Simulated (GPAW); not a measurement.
**N K ELNES/XANES of wurtzite (AlN)₁₋ₓ(ScN)ₓ at x = 0 from DFT**

Aim: the N K edge in wurtzite (AlN)₁₋ₓ(ScN)ₓ at x = 0, one member of a composition series.

Calculated with GPAW 26.7.0; X-ray absorption from dipole matrix elements to empty bands, plane-wave PAW PBE.

## 1. Starting point

The structure is hexagonal, space group P6_3mc (No. 186). Conventional cell: a = 3.112 Å, b = 3.112 Å, c = 4.982 Å, α = 90.00°, β = 90.00°, γ = 120.00°. Nearest to Al lie 4 N at 1.89 Å. Nearest to N lie 4 Al at 1.89 Å. 16-atom wurtzite cell, 0 of 8 Al sites taken by Sc at random, lattice constants typed for the ends and interpolated (Vegard). Farther neighbours and most contacts between anions are not listed.

Coordinates:

```xyz
16
Lattice="6.2240 0.0000 0.0000 0.0000 5.3901 0.0000 0.0000 0.0000 4.9820" Properties=species:S:1:pos:R:3 pbc="T T T"
Al    0.0000    0.0000    0.0000
N     0.0000    1.7967    0.5975
Al    0.0000    1.7967    2.4910
N     0.0000    0.0000    3.0885
Al    1.5560    2.6951    0.0000
N     1.5560    4.4918    0.5975
Al    1.5560    4.4918    2.4910
N     1.5560    2.6951    3.0885
Al    3.1120    0.0000    0.0000
N     3.1120    1.7967    0.5975
Al    3.1120    1.7967    2.4910
N     3.1120    0.0000    3.0885
Al    4.6680    2.6951    0.0000
N     4.6680    4.4918    0.5975
Al    4.6680    4.4918    2.4910
N     4.6680    2.6951    3.0885
```

## 2. Relaxation

Bond lengths around the absorber set the edge shape, so the atoms are relaxed before any spectrum.

File relax.py:

```python
import numpy as np
from ase import Atoms
from ase.parallel import parprint, paropen
from gpaw import GPAW, PW, FermiDirac, Mixer, MixerDif, setup_paths
from ase.optimize import BFGS

atoms = Atoms('AlNAlNAlNAlNAlNAlNAlNAlN',
    cell=[[6.224, 0, 0],
     [0, 5.390142, 0],
     [0, 0, 4.982]],
    scaled_positions=[[0, 0, 0],
     [0, 0.333333, 0.119938],
     [0, 0.333333, 0.5],
     [0, 0, 0.619938],
     [0.25, 0.5, 0],
     [0.25, 0.833333, 0.119938],
     [0.25, 0.833333, 0.5],
     [0.25, 0.5, 0.619938],
     [0.5, 0, 0],
     [0.5, 0.333333, 0.119938],
     [0.5, 0.333333, 0.5],
     [0.5, 0, 0.619938],
     [0.75, 0.5, 0],
     [0.75, 0.833333, 0.119938],
     [0.75, 0.833333, 0.5],
     [0.75, 0.5, 0.619938]],
    pbc=True)
atoms.calc = GPAW(legacy_gpaw=True, mode=PW(500, force_complex_dtype=True), xc='PBE', setups={},
    kpts={'size': (3, 3, 4), 'gamma': True}, occupations=FermiDirac(0.08),
    charge=0, mixer=Mixer(0.1, 5, 50), maxiter=150,
    convergence={'density': 0.0001, 'eigenstates': 1e-6}, txt='relax.txt')
steps = []
opt = BFGS(atoms, logfile='-')
opt.attach(lambda: steps.append([atoms.get_potential_energy(), float(np.linalg.norm(atoms.get_forces(), axis=1).max())]))
done = opt.run(fmax=0.05, steps=30)
out = dict(done=bool(done), steps=steps, frac=atoms.get_scaled_positions().tolist())
import json
with paropen('out.json', 'w') as f:
    json.dump(out, f)
```

Command:

```sh
$ OMP_NUM_THREADS=1 mpirun -n 4 gpaw python relax.py
```

Numbers of over 12 decimals in the logs are rounded to 6 here.

Log:

```text
Input parameters:
  convergence: {density: 0.0001,
                eigenstates: 1e-06}
  kpts: {gamma: True,
         size: (3, 3, 4)}
  maxiter: 150
  mixer: {backend: pulay,
          beta: 0.1,
          method: separate,
          nmaxold: 5,
          weight: 50}
  mode: {ecut: 500.0,
         force_complex_dtype: True,
         name: pw}
  occupations: {fixmagmom: False,
                name: fermi-dirac,
[...]
Fermi level: 8.08060

Gap: 4.110 eV
Transition (v -> c):
  (s=0, k=0, n=31, [0.00, 0.00, 0.00]) -> (s=0, k=0, n=32, [0.00, 0.00, 0.00])
No difference between direct/indirect transitions

Forces in eV/Ang:
[...]
14 Al   -0.00082    0.00057   -0.00488
 15 N    -0.00052   -0.00002    0.01813
Step     Time          Energy          fmax
BFGS:    0 01:58:06     -114.066634        0.137077
BFGS:    1 01:58:08     -114.069504        0.086536
BFGS:    2 01:58:12     -114.071251        0.018147
[key lines of the parts left out:]
Converged after 6 iterations.
Dipole moment: (-0.000000, 4.391381, -6.848752) |e|*Ang
Free energy:   -114.071251
```

The job ended after 16 s (4 MPI ranks of AMD EPYC 9B45 (Zen 5), shared host; peak memory 0.27 GiB; 64 s of CPU time).

In 2 steps the energy fell by 5 meV (energies extrapolated to zero smearing) and the largest force to 0.018 eV/Å. Atom 2 (N; the text counts from 1, the script from 0) is among those that moved most, by 0.01 Å.

## 3. The field without a hole

A plain self-consistent run shows whether there is a gap, which decides the set-up of the core-hole run.

File scf.py:

```python
import numpy as np
from ase import Atoms
from ase.parallel import parprint, paropen
from gpaw import GPAW, PW, FermiDirac, Mixer, MixerDif, setup_paths
from gpaw.test import gen
setup_paths.insert(0, '.')
gen('N', name='nch1s', xcname='PBE', corehole=(1, 0, 0), write_xml=True)
from gpaw.mpi import world
world.barrier()

atoms = Atoms('AlNAlNAlNAlNAlNAlNAlNAlN',
    cell=[[6.224, 0, 0],
     [0, 5.390142, 0],
     [0, 0, 4.982]],
    scaled_positions=[[0, 0.9999669, 0.0009737],
     [0, 0.3331664, 0.1188775],
     [0, 0.3333383, 0.5009372],
     [0, 0.0000292, 0.6189926],
     [0.2499996, 0.4999702, 0.0009706],
     [0.2500186, 0.833165, 0.1188783],
     [0.2499996, 0.8333349, 0.500934],
     [0.2500187, 0.5000305, 0.6189935],
     [0.5, 0.9999765, 0.0009677],
     [0.5, 0.3331636, 0.1188783],
     [0.5, 0.3333287, 0.5009312],
     [0.5, 0.0000323, 0.6189929],
     [0.7500004, 0.4999702, 0.0009706],
     [0.7499814, 0.833165, 0.1188783],
     [0.7500004, 0.8333349, 0.500934],
     [0.7499813, 0.5000305, 0.6189935]],
    pbc=True)
atoms.calc = calc = GPAW(legacy_gpaw=True, mode=PW(500, force_complex_dtype=True), xc='PBE', setups={1: 'nch1s'},
    kpts={'size': (4, 5, 5), 'gamma': True}, occupations=FermiDirac(0.05),
    charge=0, mixer=Mixer(0.1, 5, 50), maxiter=150,
    convergence={'density': 0.0001, 'eigenstates': 1e-6}, txt='scf.txt')
energy = atoms.get_potential_energy() + calc.get_reference_energy()
ef = calc.get_fermi_level()
out = dict(energy=energy, fermi=ef, forces=atoms.get_forces().tolist())
parprint(f'all-electron energy {energy:.4f} eV, Fermi level {ef:.4f} eV')
ev = np.array([[calc.get_eigenvalues(k, s) for k in range(len(calc.get_ibz_k_points()))] for s in range(calc.get_number_of_spins())])
out['homo'], out['lumo'], out['counts'] = ev[ev < ef].max(), ev[ev > ef].min(), sorted(set((ev < ef).sum((0, 2)).tolist()))
out['filled'] = (ev[:, 0] < ef).sum(1).tolist()
import json
with paropen('out.json', 'w') as f:
    json.dump(out, f)
```

Command:

```sh
$ OMP_NUM_THREADS=1 mpirun -n 4 gpaw python scf.py
```

Log:

```text
Input parameters:
  convergence: {density: 0.0001,
                eigenstates: 1e-06}
  kpts: {gamma: True,
         size: (4, 5, 5)}
  maxiter: 150
  mixer: {backend: pulay,
          beta: 0.1,
          method: separate,
          nmaxold: 5,
          weight: 50}
  mode: {ecut: 500.0,
         force_complex_dtype: True,
         name: pw}
  occupations: {fixmagmom: False,
                name: fermi-dirac,
                width: 0.05}
  setups: {1: nch1s}
  xc: PBE

Initialize ...

[... PAW data sets ...]

Reference energy: -64681.158246  # eV

Spin-paired calculation

[... convergence settings ...]
Symmetries present (total): 2
  [... symmetry matrices ...]

100 k-points: 4 x 5 x 5 Monkhorst-Pack grid + [1/8,0.000000,0.000000]
39 k-points in the irreducible part of the Brillouin zone
       k-points in crystal coordinates                weights
   0:     0.00000000    0.00000000    0.00000000          1/100
   1:     0.00000000    0.00000000    0.20000000          2/100
   2:     0.00000000    0.00000000    0.40000000          2/100
   3:     0.00000000    0.20000000   -0.40000000          2/100
   4:     0.00000000    0.20000000   -0.20000000          2/100
   5:     0.00000000    0.20000000    0.00000000          2/100
   6:     0.00000000    0.20000000    0.20000000          2/100
   7:     0.00000000    0.20000000    0.40000000          2/100
   8:     0.00000000    0.40000000   -0.40000000          2/100
   9:     0.00000000    0.40000000   -0.20000000          2/100
          ...
  38:     0.50000000    0.40000000    0.40000000          2/100

Wave functions: Plane wave expansion
  Cutoff energy: 500.000 eV
  Number of coefficients (min, max): 4220, 4279
  Pulay-stress correction: 0.000000 eV/Ang^3 (de/decut=0.000000)
  Using FFTW library
  Wavefunction extrapolation:
    Improved wavefunction reuse through dual PAW basis

Occupation numbers: Fermi-Dirac:
  width: 0.0500  # eV

Eigensolver
   Davidson(niter=2)

Densities:
  Coarse grid: 35*28*27 grid
  Fine grid: 70*56*54 grid
  Total Charge: 0.000000

Density mixing:
  Method: separate
  Backend: pulay
  Linear mixing parameter: 0.1
  old densities: 5
  Width of damping distribution: 1.1
  Damping of long wavelength oscillations: 50

[... Hamiltonian set-up ...]
Number of atoms: 16
Number of atomic orbitals: 64
Number of bands in calculation: 43
Number of valence electrons: 64
Bands to converge: occupied

... initialized

Initializing position-dependent things.

Density initialized from atomic densities
Creating initial wave functions:
  43 bands from LCAO basis set

Positions:
   0 Al     0.000000    5.389964    0.004851    ( 0.0000,  0.0000,  0.0000)
   1 N      0.000000    1.795814    0.592248    ( 0.0000,  0.0000,  0.0000)
   2 Al     0.000000    1.796741    2.495669    ( 0.0000,  0.0000,  0.0000)
   3 N      0.000000    0.000157    3.083821    ( 0.0000,  0.0000,  0.0000)
   4 Al     1.555998    2.694910    0.004836    ( 0.0000,  0.0000,  0.0000)
   5 N      1.556116    4.490878    0.592252    ( 0.0000,  0.0000,  0.0000)
   6 Al     1.555998    4.491793    2.495653    ( 0.0000,  0.0000,  0.0000)
[...]
13 N      4.667884    4.490878    0.592252    ( 0.0000,  0.0000,  0.0000)
  14 Al     4.668002    4.491793    2.495653    ( 0.0000,  0.0000,  0.0000)
  15 N      4.667884    2.695235    3.083826    ( 0.0000,  0.0000,  0.0000)

Unit cell:
           periodic     x           y           z      points  spacing
  1. axis:    yes    6.224000    0.000000    0.000000    35     0.1778
  2. axis:    yes    0.000000    5.390142    0.000000    28     0.1925
  3. axis:    yes    0.000000    0.000000    4.982000    27     0.1845

  Lengths:   6.224000   5.390142   4.982000
  Angles:   90.000000  90.000000  90.000000

Effective grid spacing dv^(1/3) = 0.1849

iter:   1  -128.591979
iter:   2  -121.583561   -1.06  -0.56
iter:   3  -113.907904   -0.44  -0.67
iter:   4  -114.286356   -1.09  -1.07
iter:   5  -114.093856   -1.89  -1.41
iter:   6  -114.072135   -3.00  -2.17
iter:   7  -114.076464c  -3.60  -2.52
iter:   8  -114.071518c  -3.60  -2.48
iter:   9  -114.071534c  -5.44  -3.67
iter:  10  -114.071591c  -5.18  -3.63
iter:  11  -114.071530c  -5.76  -3.39
iter:  12  -114.071531c  -6.34c -4.02c

Converged after 12 iterations.

Dipole moment: (-0.000000, 4.392296, -6.850110) |e|*Ang

Energy contributions relative to reference atoms: (reference = -64681.158246)

Kinetic:       +111.815881
Potential:      -89.062153
External:        +0.000000
XC:            -136.261138
Entropy (-ST):   -0.000000
Local:           -0.564121
SIC:             +0.000000
--------------------------
Free energy:   -114.071531
Extrapolated:  -114.071531

Showing only first 2 kpts
 Kpt  Band  Eigenvalues  Occupancy
  0    30      5.97018    2.00000
  0    31      6.19822    2.00000
  0    32     10.30828    0.00000
  0    33     11.90321    0.00000

  1    30      5.91055    2.00000
  1    31      5.91143    2.00000
  1    32     10.99902    0.00000
  1    33     11.37359    0.00000

Fermi level: 7.44707

Gap: 4.110 eV
Transition (v -> c):
  (s=0, k=0, n=31, [0.00, 0.00, 0.00]) -> (s=0, k=0, n=32, [0.00, 0.00, 0.00])
No difference between direct/indirect transitions

Forces in eV/Ang:
  0 Al    0.00000   -0.01101   -0.00939
  1 N     0.00000   -0.00686    0.00694
  2 Al    0.00000    0.00139   -0.00515
  3 N     0.00000    0.00005    0.01074
  4 Al    0.00038   -0.01014   -0.00993
  5 N    -0.00006   -0.00719    0.00706
  6 Al    0.00041    0.00049   -0.00568
[...]
13 N     0.00006   -0.00719    0.00706
 14 Al   -0.00041    0.00049   -0.00568
 15 N    -0.00003    0.00034    0.01090
Scalar-relativistic atomic PBE calculation for N (Nitrogen, Z=7)
Core hole in 1s state (1s occupation: 2.0)
300 radial gridpoints.
|------------------------------------------------|
|------------------------------------------------|
[... the atom generator's iteration count ...]

Energy contributions:
-------------------------
Kinetic:      +54.339986
XC:            -6.566540
Potential:   -102.225710
-------------------------
Total:        -54.452265

state      eigenvalue         ekin         rmax
-----------------------------------------------
1s^2.0 :   -14.137683    22.057244        0.148
2s^2.0 :    -0.682897     2.376541        1.013
2p^3.0 :    -0.260504     1.824138        0.974
-----------------------------------------------
(units: Bohr and Hartree)

Generating PAW setup
Kinetic energy of the core from tauc = 44.141722
Cutoffs:
rc(s)=1.140
rc(p)=1.000
rc(d)=1.090
rc(vbar)=1.120
rc(comp)=1.090
rc(nct)=1.140

Kinetic energy of the core states: 44.114489
Charge: 0.0
Core electrons: 2.0
Valence electrons: 5.0
Pseudo-core charge: 0.012446
Shape function alpha=8.417
Pseudo-electron charge 5.019651
state    eigenvalue         norm
--------------------------------
2s(2) :    -0.682897     1.073459
*s    :     0.317103
2p(3) :    -0.260504     0.953429
*p    :     0.739496
*d    :     0.000000
--------------------------------

Diagonalizing with gridspacing h=0.050

state   all-electron     PAW
-------------------------------
2s:      -0.682897    -0.683965
2p:      -0.260504    -0.262602
*d:                    0.047814
*f:                    0.075943
-------------------------------
all-electron energy -64795.2298 eV, Fermi level 7.4471 eV
```

Wall time 20 s (4 MPI ranks); peak memory 0.3 GiB; 78 s of CPU time.

The mesh shows a gap of 4.11 eV. The excited electron is kept all the same, so that all members of the series, with or without a gap, are treated alike.

## 4. Reference energy of the cell

The photon energy needs a difference of total energies, so the cell and mesh of the coming hole run are first run without a hole.

scf.py: that of step 3 with these lines changed.

```diff
@@ -32,3 +32,3 @@
 atoms.calc = calc = GPAW(legacy_gpaw=True, mode=PW(500, force_complex_dtype=True), xc='PBE', setups={1: 'nch1s'},
-    kpts={'size': (4, 5, 5), 'gamma': True}, occupations=FermiDirac(0.05),
+    kpts={'size': (3, 3, 3), 'gamma': True}, occupations=FermiDirac(0.02),
     charge=0, mixer=Mixer(0.1, 5, 50), maxiter=150,
```

Log:

```text
Input parameters:
  convergence: {density: 0.0001,
                eigenstates: 1e-06}
  kpts: {gamma: True,
         size: (3, 3, 3)}
  maxiter: 150
  mixer: {backend: pulay,
          beta: 0.1,
          method: separate,
          nmaxold: 5,
          weight: 50}
  mode: {ecut: 500.0,
         force_complex_dtype: True,
         name: pw}
  occupations: {fixmagmom: False,
                name: fermi-dirac,
[...]
--------------------------------
2s(2) :    -0.682897     1.073459
*s    :     0.317103
2p(3) :    -0.260504     0.953429
*p    :     0.739496
*d    :     0.000000
--------------------------------

Diagonalizing with gridspacing h=0.050

state   all-electron     PAW
-------------------------------
2s:      -0.682897    -0.683965
2p:      -0.260504    -0.262602
*d:                    0.047814
*f:                    0.075943
-------------------------------
all-electron energy -64795.2219 eV, Fermi level 7.0111 eV
[key lines of the parts left out:]
Converged after 13 iterations.
Dipole moment: (-0.000000, 4.390632, -6.847451) |e|*Ang
Free energy:   -114.063698
Fermi level: 7.01108
```

Wall time 8 s (4 MPI ranks); peak memory 0.23 GiB.

Reference energy: -64795.222 eV with the cores included.

(Part 1 of 3 ends here.)

[Banner, clock and machine lines of the logs are left out without a mark of their own.]

[Logs are printed without paths, hosts, clocks, repeated set-up lines and the standing remarks that a program may print on its own settings, such as how far it seeks lower states.]

[Hosts, paths, dates, database ids (printed as entryN), source tags and the programs' standing remarks are cut or masked in the printed files.]

[Lists of maxima count a maximum above −3 eV only where it reaches 4 % of the highest in the window and stands out from its surroundings by 2 % of it (1.5 % where it reaches 55 %); shoulders and weaker maxima are passed over, and of the rest the first, up to two pre-edge ones and the few strongest are named.]
